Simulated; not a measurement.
# TlIn2 (built on the sites of a database entry of TlBi2): phonon inputs changed

Wanted: the effect of changed and faulty phonon settings on TlIn2 (built on the sites of a database entry of TlBi2).

Method: DFT PBE+D4, scalar-relativistic, plane waves, PAW.

The structure was built from a prototype and need not be the compound's stable phase.

### 1. Starting point

It takes space group P6/mmm (No. 191, hexagonal). Conventional cell: a = 5.418 Å, b = 5.418 Å, c = 3.263 Å, α = 90.00°, β = 90.00°, γ = 120.00°. Tl has 2 Tl at 3.26 Å and 12 In at 3.53 Å nearest. In has 5 In at 3.13 to 3.26 Å and 6 Tl at 3.53 Å nearest. Farther neighbours are not listed.

Coordinates:

```cif
data_structure
_symmetry_space_group_name_H-M 'P 1'
_symmetry_Int_Tables_number 1
_cell_length_a 5.4181
_cell_length_b 5.4181
_cell_length_c 3.2631
_cell_angle_alpha 90.000
_cell_angle_beta 90.000
_cell_angle_gamma 120.000
_cell_volume 82.96
loop_
_atom_site_label
_atom_site_type_symbol
_atom_site_fract_x
_atom_site_fract_y
_atom_site_fract_z
_atom_site_occupancy
Tl1 Tl 0.00000 0.00000 0.00000 1
In2 In 0.66667 0.33333 0.50000 1
In3 In 0.33333 0.66667 0.50000 1
```

### 2. Linear response at the zone centre

The cell comes from relaxations at this level that are not shown. The zone centre comes first: it holds the modes that light can see, as far as symmetry allows. No field response is asked, since the mesh shows no gap.

input.yaml

```yaml
crystal:
  lattice:
    - [5.4181064201, 0.0, 0.0]
    - [-2.70905321, 4.6922178002, 0.0]
    - [0.0, 0.0, 3.2630728204]
  atoms:
    - { symbol: Tl, position: [0.0, 0.0, 0.0] }
    - { symbol: In, position: [0.6666666667, 0.3333333333, 0.5] }
    - { symbol: In, position: [0.3333333333, 0.6666666667, 0.5] }
kpoints:
  mp_grid: { grid: [10, 10, 12] }
hamiltonian:
  xc: pbe
  dispersion: d4
scf:
  occupations: { method: methfessel_paxton, width: 0.15 }
output:
  eigenvalues: true
phonons:
  method: dfpt
```

Launch:

```
$ dft run input.yaml --threads 8 --pin off --max-ram 14336MiB --backend cpu --events-out ev --progress --plain --runs-dir out
```

Numbers of over 12 decimals in the logs are rounded to 6 here.

The program printed:

```text
zone centre: on kpoints.mp_grid the ground state, and the responses unless they are solved on pairs of k-points, stand on 217 of the mesh's 1200 k-points, reduced under 4 symmetry operations, with k and −k counted as one. Each operation leaves every solved displacement unchanged or reverses it
Engine: dft, aarch64-unknown-linux-gnu
Pseudopotentials: kind: paw
Pseudopotential: Tl, paw, valence charge 13, recommended cutoff 420 eV (normal), Tl.paw
Pseudopotential: In, paw, valence charge 13, recommended cutoff 420 eV (normal), In.paw
Functional definition: PBE
  parameter kappa = 0.804
  parameter beta = 0.066725
  exchange = pbe_x(kappa = kappa, mu = beta*pi^2/3)
  correlation = pbe_c(beta = beta)
Crystal: 3 atoms, lattice volume = 82.957 Å³
Basis set: ecut = 420 eV, 1637 PW (Γ), exchange–correlation on 80×80×48 points (8 copies of the dense FFT grid, shifted against one another)
Bands: 24, of which v1, the nominal top of the filled ones, is band 20 counted from 1 (19 counted from 0)
Symmetry: 24 space group operations
k-points: 217 of 1200 (irreducible under 4 space group operations, time reversal used)
Non-local potential: Tl, projectors of the file, l = 0: 2, l = 1: 2, l = 2: 2, l = 3: 1
Non-local potential: In, projectors of the file, l = 0: 2, l = 1: 2, l = 2: 2, l = 3: 2
PAW form: soft (Blöchl's): semilocal exchange-correlation on the pseudo side does not see the compensation charge
PAW one-centre angular grid: Tl, 590 points (default); XC on 64 Gauss nodes
PAW one-centre angular grid: In, 590 points (default); XC on 64 Gauss nodes
Initial density: superposition of atomic densities (neutral atoms: chi_scale 0, normalization atom), corrected by the library's trained network
Initial wavefunctions: pseudopotential atomic-orbital guess
Functional: x = pbe(κ = 0.804, μ = 0.219515), c = pbe(β = 0.066725)
SCF iter   1: F=—  HF=-22640.856736 eV  |F-HF|=—  |Δ(HF+E_count)|=         —  Δρ=7.31e-4  dr2=3.34e-4  ethr=1.77e-3  ⟨swp⟩=5.7  Hψ=22756  notcnv=0
preconditioner: auto → Kerker (q_TF=auto, 2.406 Å⁻¹)  [metal: Δε(μ)=0.026 eV  Ē_g=14.295 eV  σ=0.150 eV  W_gap=0.15  n_scr=26 (ndim 8)  ℏωp=25.5 eV  f_vac=0.000  D(μ)=1.25/eV (n_scr^D=6)]
SCF iter   2: F=—  HF=-22640.853876 eV  |F-HF|=—  |Δ(HF+E_count)|=   2.86e-3  S|Δr|=    0.00e0  Δρ=5.36e-4  dr2=1.39e-4  ethr=8.56e-7  ⟨swp⟩=2.0  Hψ=11191  notcnv=0
SCF iter   3: F=—  HF=-22640.853929 eV  |F-HF|=—  |Δ(HF+E_count)|=   5.34e-5  S|Δr|=    0.00e0  Δρ=3.03e-4  dr2=5.04e-5  ethr=3.57e-7  ⟨swp⟩=2.0  Hψ=9402  notcnv=0
SCF iter   4: F=—  HF=-22640.853978 eV  |F-HF|=—  |Δ(HF+E_count)|=   4.88e-5  S|Δr|=    0.00e0  Δρ=9.99e-5  dr2=5.04e-6  ethr=1.29e-7  ⟨swp⟩=2.0  Hψ=9402  notcnv=0
SCF iter   5: F=—  HF=-22640.853976 eV  |F-HF|=—  |Δ(HF+E_count)|=   2.05e-6  S|Δr|=    0.00e0  Δρ=3.59e-5  dr2=6.33e-7  ethr=1.29e-8  ⟨swp⟩=2.0  Hψ=7372  notcnv=0
SCF iter   6: F=—  HF=-22640.853976 eV  |F-HF|=—  |Δ(HF+E_count)|=   4.22e-7  S|Δr|=    0.00e0  Δρ=2.13e-6  dr2=7.79e-9  ethr=1.62e-9  ⟨swp⟩=2.0  Hψ=7942  notcnv=0
SCF iter   7: F=—  HF=-22640.853976 eV  |F-HF|=—  |Δ(HF+E_count)|=  7.17e-10  S|Δr|=    0.00e0  Δρ=1.85e-6  dr2=2.12e-9  ethr=2.00e-11  ⟨swp⟩=2.0  Hψ=6061  notcnv=0
SCF iter   8: F=—  HF=-22640.853976 eV  |F-HF|=—  |Δ(HF+E_count)|=  8.77e-10  S|Δr|=    0.00e0  Δρ=6.58e-7  dr2=2.19e-10  ethr=5.43e-12  ⟨swp⟩=2.0  Hψ=9022  notcnv=0
SCF iter   9: F=-22640.853976 eV  HF=-22640.853976 eV  |F-HF|=7.28e-12  |Δ(HF+E_count)|=  8.00e-11  S|Δr|=    0.00e0  Δρ=9.54e-8  dr2=4.98e-12  ethr=1.00e-12  ⟨swp⟩=5.8  Hψ=25701  notcnv=0
SCF 1 converged in 9 iterations: F = -22640.853976 eV  dr2 = 4.98e-12
  greatest PAW one-centre occupation: 0.981 electrons in one spin orbital (limit 2), on the In atom at site 2 (counted from 0), in its partial waves of l = 2
DFPT response loops at Γ: preconditioner auto → Kerker (q_TF=auto, 2.406 Å⁻¹) (partly filled bands, converged f_vac=0.000); β = 1.00, the filter's whole step (`scf.mixing.beta` (0.50) is not read by the response loops under this deck's `scf.mixing.preconditioner`; to damp them name `kerker` or `kerker_dos`, under which they read `scf.mixing.beta`, and type it under 1.00, their step now; both keys bind the ground state too); Broyden in place of MSR1
SCF converged after 9 iterations
Stability not checked: this state was not tested for a lower state beside it, because cold or Methfessel-Paxton smearing, or corrected tetrahedra, fill the levels in a way that the test cannot read (fill_not_monotonic; see scf.lower_state_search)
Free energy (F): -22640.853976 eV
Harris-Foulkes:  -22640.853976 eV  (|F-HF|=7.28e-12)
Internal energy: -22640.855068 eV  (E = F + TS)
E sigma→0 (E₀):  -22640.854249 eV
Entropy (-TS):   0.001091 eV (0.364 meV/atom)
Fermi energy:    9.952031 eV
--- Per-component energies (eV) ---
  E_band       = -51.634422
  E_kinetic    = 816.203648
  E_local      = -3081.572129  (includes V_loc(G=0)·N_el)
  E_nonlocal   = 1049.077232
  E_hartree    = 1188.401331
  E_xc         = -663.018407
  E_vxc        = -342.435013  (∫ρ·V_xc dr)
  E_paw        = -18467.803632  (= ΣΔE_a)
  E_vpaw       = -869.711013  (= ΣTr[D̂ρ^β])
  E_aug_tail   = 0.000085  (compensation charges beyond the density's cutoff)
  E_ewald      = -3481.081747
  E_disp       = -1.061448  (pairwise vdW)
  E_smearing   = 0.001091  (= −TS)
  E_closure    = 0.000000  (closes the sum)
  Σ components = -22640.853976   (vs F -22640.853976, Δ=0.00e0)
--- Band table (eV; the first three rows and the last of 217) ---
  k-point 0: bands = [... 16 lower, 6.1063, 7.1984, 9.1533, 9.1533, 9.1778, 9.1778, 15.0494, 18.6585]
  k-point 1: bands = [... 16 lower, 6.1694, 7.2908, 9.2465, 9.2465, 9.3040, 9.3040, 13.9222, 19.7074]
  k-point 2: bands = [... 16 lower, 6.3477, 7.5716, 9.5185, 9.5185, 9.6753, 9.6753, 12.0663, 17.7926]
  k-point 216: bands = [... 16 lower, 5.6254, 7.0418, 7.8547, 8.1814, 9.0326, 12.3691, 13.4419, 14.1237]
--- Phonons (Γ-DFPT): 4 representative perturbations + reference, on 217 of 1200 k-points (Σ response iterations 12) ---
  k mesh reduced under 4 symmetry operations, with k and −k counted as one. Each operation leaves every solved displacement unchanged or reverses it
  ASR residual: 5.150e-5 → 0.000e0 eV/Å²; symmetrization residual: 5.020e-5 eV/Å²
  pairwise dispersion correction: d4 (s6 = 1.0, s8 = 0.95948085, s9 = 1.0, a1 = 0.38574991, a2_bohr = 4.80688534), with the weights of each atom's references fixed at the reference crystal's, and the forces and stress that the weights' published response gives there kept as a pressure on the atom's counted neighbours (hamiltonian.dispersion)
  ASR residual per site (eV/Å²): 5.15e-5 2.92e-5 2.92e-5
  Γ frequencies (cm⁻¹): 0.00 0.00 0.00 2.96 39.70 69.58 69.58 106.01 106.01
  non-analytic LO–TO correction: not included (Born effective charges unavailable; polar crystals: no LO–TO splitting at Γ)
```

Run time: 26 s. Hardware: 8 threads of Arm Neoverse V2, shared host; peak memory 1.7 GiB; 3.1 min of CPU time.

Numbers from this step:

* volume per atom: 27.65 Å³
* gap on the k-mesh: 0 eV
* sum-rule residual before enforcement: 5.15e-5 eV/Å²
* point group: 6/mmm
* highest optical mode at the zone centre (no LO-TO term): 106.0 cm⁻¹
* lowest optical zone-centre mode: 2.96 cm⁻¹

Patterns of degenerate modes are one choice out of their space. The modes at Γ (shares of kinetic energy by element, %):

| mode | frequency (cm⁻¹) | symmetry | Tl % | In % |
| --- | --- | --- | --- | --- |
| 1 | 0.0 | acoustic | 47 | 53 |
| 2 | 0.0 | acoustic | 47 | 53 |
| 3 | 0.0 | acoustic | 47 | 53 |
| 4 | 3.0 | B1g | 0 | 100 |
| 5 | 39.7 | A2u | 53 | 47 |
| 6 | 69.6 | E1u | 53 | 47 |
| 7 | 69.6 | E1u | 53 | 47 |
| 8 | 106.0 | E2g | 0 | 100 |
| 9 | 106.0 | E2g | 0 | 100 |

Displacements in mode 5 (39.7 cm⁻¹), the largest set to 1:
```
Tl1  0.00  0.00  1.00
In2  0.00  0.00 -0.89
In3  0.00  0.00 -0.89
```

Displacements in mode 9 (106.0 cm⁻¹), the largest set to 1:
```
Tl1  0.00  0.00  0.00
In2 -0.05  1.00  0.00
In3  0.05 -1.00  0.00
```

Before it was imposed, the acoustic sum rule was missed by 5.1e-5 eV/Å². Small misses are needed for a sound result but don't prove that mesh and cutoff are converged. The lowest optical mode is real, 3.0 cm⁻¹.

### 3. Response at finite wavevector

Stability and thermal properties need the whole zone. Linear response on a 2×2×4 q mesh gives force constants as far as a supercell of that size would.

Changes to input.yaml since step 2:

```diff
@@ -20 +20,9 @@
   method: dfpt
+  qmesh: [2, 2, 4]
+  temperatures: { t_max: 1000, t_step: 50 }
+  qpath:
+    path:
+      - [[0.0, 0.0, 0.0], [0.5, 0.0, 0.0], [0.33333333, 0.33333333, 0.0], [0.0, 0.0, 0.0], [0.0, 0.0, 0.5], [0.5, 0.0, 0.5], [0.33333333, 0.33333333, 0.5], [0.0, 0.0, 0.5]]
+      - [[0.5, 0.0, 0.5], [0.5, 0.0, 0.0]]
+      - [[0.33333333, 0.33333333, 0.5], [0.33333333, 0.33333333, 0.0]]
+    npoints: 10
```

The program printed:

```text
[...]
Crystal: 3 atoms, lattice volume = 82.957 Å³
Basis set: ecut = 420 eV, 1637 PW (Γ), exchange–correlation on 80×80×48 points (8 copies of the dense FFT grid, shifted against one another)
Bands: 24, of which v1, the nominal top of the filled ones, is band 20 counted from 1 (19 counted from 0)
Symmetry: 24 space group operations
k-points: 98 of 1200
[...]
SCF iter   1: F=—  HF=-22640.856719 eV  |F-HF|=—  |Δ(HF+E_count)|=         —  Δρ=7.32e-4  dr2=3.34e-4  ethr=1.77e-3  ⟨swp⟩=5.6  Hψ=10268  notcnv=0
[...]
SCF iter   9: F=-22640.853976 eV  HF=-22640.853976 eV  |F-HF|=3.64e-12  |Δ(HF+E_count)|=  7.64e-11  S|Δr|=    0.00e0  Δρ=9.41e-8  dr2=4.87e-12  ethr=1.00e-12  ⟨swp⟩=5.8  Hψ=11490  notcnv=0
SCF 1 converged in 9 iterations: F = -22640.853976 eV  dr2 = 4.87e-12
[...]
phonons: the bands overlap, so this run is a metal and interpolates without the dipole-dipole term. If the crystal is really an insulator or semiconductor, its LO-TO splitting is missing
NSCF: frozen V_eff on 98 k-points
WARN: eigensolver did not converge in 4 slots of this pass, the one above among them; of largest residual over every band (k=8): 1 band(s) unlocked (lowest unlocked band 23, counted from 0; max residual 8.62e-5 eV among the unlocked bands, 8.62e-5 eV over every band); of lowest unlocked band (k=1): band 23
[...]
DFPT response loops at q = (0, 0, 0) (fractional): preconditioner auto → Kerker (q_TF=auto, 2.406 Å⁻¹) (partly filled bands, converged f_vac=0.000); β = 1.00, the filter's whole step (`scf.mixing.beta` (0.50) is not read by the response loops under this deck's `scf.mixing.preconditioner`; to damp them name `kerker` or `kerker_dos`, under which they read `scf.mixing.beta`, and type it under 1.00, their step now; both keys bind the ground state too); Broyden in place of MSR1
[...]
SCF converged after 9 iterations
[...]
Free energy (F): -22640.853976 eV
[...]
Internal energy: -22640.855068 eV  (E = F + TS)
E sigma→0 (E₀):  -22640.854249 eV
Entropy (-TS):   0.001091 eV (0.364 meV/atom)
Fermi energy:    9.952031 eV
[...]
--- Band table (eV; the first three rows and the last of 98) ---
  k-point 0: bands = [... 16 lower, 6.1063, 7.1984, 9.1533, 9.1533, 9.1778, 9.1778, 15.0494, 18.6585]
  k-point 1: bands = [... 16 lower, 6.1694, 7.2908, 9.2465, 9.2465, 9.3040, 9.3040, 13.9222, 19.7074]
  k-point 2: bands = [... 16 lower, 6.3477, 7.5716, 9.5185, 9.5185, 9.6753, 9.6753, 12.0663, 17.7926]
  k-point 97: bands = [... 16 lower, 6.1674, 6.7213, 7.5321, 7.9317, 8.4158, 13.2188, 14.3223, 14.3275]
--- Phonons (Γ-DFPT): 4 representative perturbations + reference (Σ response iterations 12) ---
  ASR residual: 4.761e-5 → 0.000e0 eV/Å²; symmetrization residual: 5.029e-5 eV/Å²
[...]
ASR residual per site (eV/Å²): 4.76e-5 2.86e-5 2.86e-5
  Γ frequencies (cm⁻¹): 0.00 0.00 0.00 2.96 39.70 69.58 69.58 106.01 106.01
--- Phonons (arbitrary-q DFPT): 6 irreducible q on the 2×2×4 mesh ---
  q = [0.0000, 0.0000, 0.0000] (star 1, of the zone-centre solve; hermiticity 3.52e-5, symmetrization 3.42e-10): -0.00 0.00 0.00 2.96 39.70 69.58 69.58 106.01 106.01
  q = [0.0000, 0.0000, 0.2500] (star 2, 4 solved perturbations in 1080 linear systems a pass and spin channel, the states on 372 of 1200 k-point pairs; hermiticity 4.25e-5, symmetrization 4.39e-9): 21.58 21.58 46.05 60.76 60.76 60.99 74.66 103.37 103.37
[...]
q = [0.0000, -0.5000, 0.0000] (star 3, 6 solved perturbations on 217 of 1200 k-point pairs; hermiticity 2.10e-5, symmetrization 3.96e-10): -3.95 18.36 29.12 39.50 40.81 41.57 66.32 87.83 111.55
[...]
sum rule: each row above includes the acoustic sum rule's correction from the zone centre's row sums; it moved no ω² by more than (0.26 cm⁻¹)²
  mesh force constants: q→R imaginary residual 7.69e-18; ASR residual 4.761e-5 → 0.000e0 eV/Å²; symmetrization residual 1.776e-15 eV/Å²
  interpolated dispersion: 93 rows × 9 modes
  density of states and harmonic sums: on the 14×14×20 q-mesh, interpolated from the force constants of a 2×2×4 supercell (no non-analytic term)
  largest difference from the sums on the solved wave vectors: F 1.22e-1 eV, S 1.53e-4 and C_V 3.09e-5 eV/K
  zero-point energy: 0.033630 eV/cell   skipped modes (ω ≤ 0): 11, of them read as no rigid motion or as one in doubt: 8 (1.607e-2 modes/cell left out, lowest -3.95 cm⁻¹)   left out of the sums: 1.87e-3 of the cell's modes: C_V's classical limit lies that fraction below 3 k_B per atom; for a crystal, a wire or a layer, F and S can be off by more, and a phonons.interpolated_qmesh denser along its periods is the remedy for the sampling
```

Elapsed: 2.9 min, on 8 threads; peak memory 2.1 GiB.

This step gave:

```yaml
sum_rule_residual_before_enforcement: 4.76e-5 eV/Å²
lowest_frequency_on_the_path: -3.946 cm⁻¹
highest_frequency_on_the_path_or_at_a_solved_wavevector: 111.6 cm⁻¹
mean_frequency: 60.4 cm⁻¹
debye_temperature_second_moment: 124 K
logarithmic_mean_frequency: 52.4 cm⁻¹
lowest_mode_on_the_q_mesh_acoustic_modes_at_gamma_apart: -3.95 cm⁻¹
zero_point_energy_per_atom: 11.21 meV
heat_capacity_at_300_k: 24.68 J/(mol atoms K)
vibrational_entropy_at_300_k: 59.38 J/(mol atoms K)
```

Frequencies (cm⁻¹) solved at each irreducible wavevector; negative means imaginary. Frequencies by wavevector, by row:

| q in reciprocal lattice units | star | mode 1 | mode 2 | mode 3 | mode 4 | mode 5 | mode 6 | mode 7 | mode 8 | mode 9 |
| --- | --- | --- | --- | --- | --- | --- | --- | --- | --- | --- |
| 0 0 0 | 1 | 0 | 0 | 0 | 3 | 39.7 | 69.6 | 69.6 | 106 | 106 |
| 0 0 0.25 | 2 | 21.6 | 21.6 | 46 | 60.8 | 60.8 | 61 | 74.7 | 103.4 | 103.4 |
| 0 0 -0.5 | 1 | 38.5 | 38.5 | 43.3 | 43.3 | 84.1 | 90.3 | 92.4 | 95.9 | 95.9 |
| 0 -0.5 0 | 3 | -4 | 18.4 | 29.1 | 39.5 | 40.8 | 41.6 | 66.3 | 87.8 | 111.5 |
| 0 -0.5 0.25 | 6 | 30.7 | 35.5 | 39 | 53.9 | 59 | 61.5 | 71.3 | 91.5 | 109.5 |
| 0 -0.5 -0.5 | 3 | 32.9 | 34.3 | 40.5 | 61.1 | 73.4 | 85.2 | 95 | 101.1 | 104.8 |

Symmetry leaves 6 wavevectors to solve. The lowest mode among them, the acoustic zeros apart, lies at q = (0, -0.5, 0) and is slightly imaginary, 4.0i cm⁻¹, too near zero to call.

[end of part 1 of 2]

[Logs are printed without paths, hosts, clocks, repeated set-up lines and the standing remarks that a program may print on its own settings, such as how far it seeks lower states.]

[Hosts, paths, dates, database ids (printed as entryN), source tags and the programs' standing remarks are cut or masked in the printed files.]
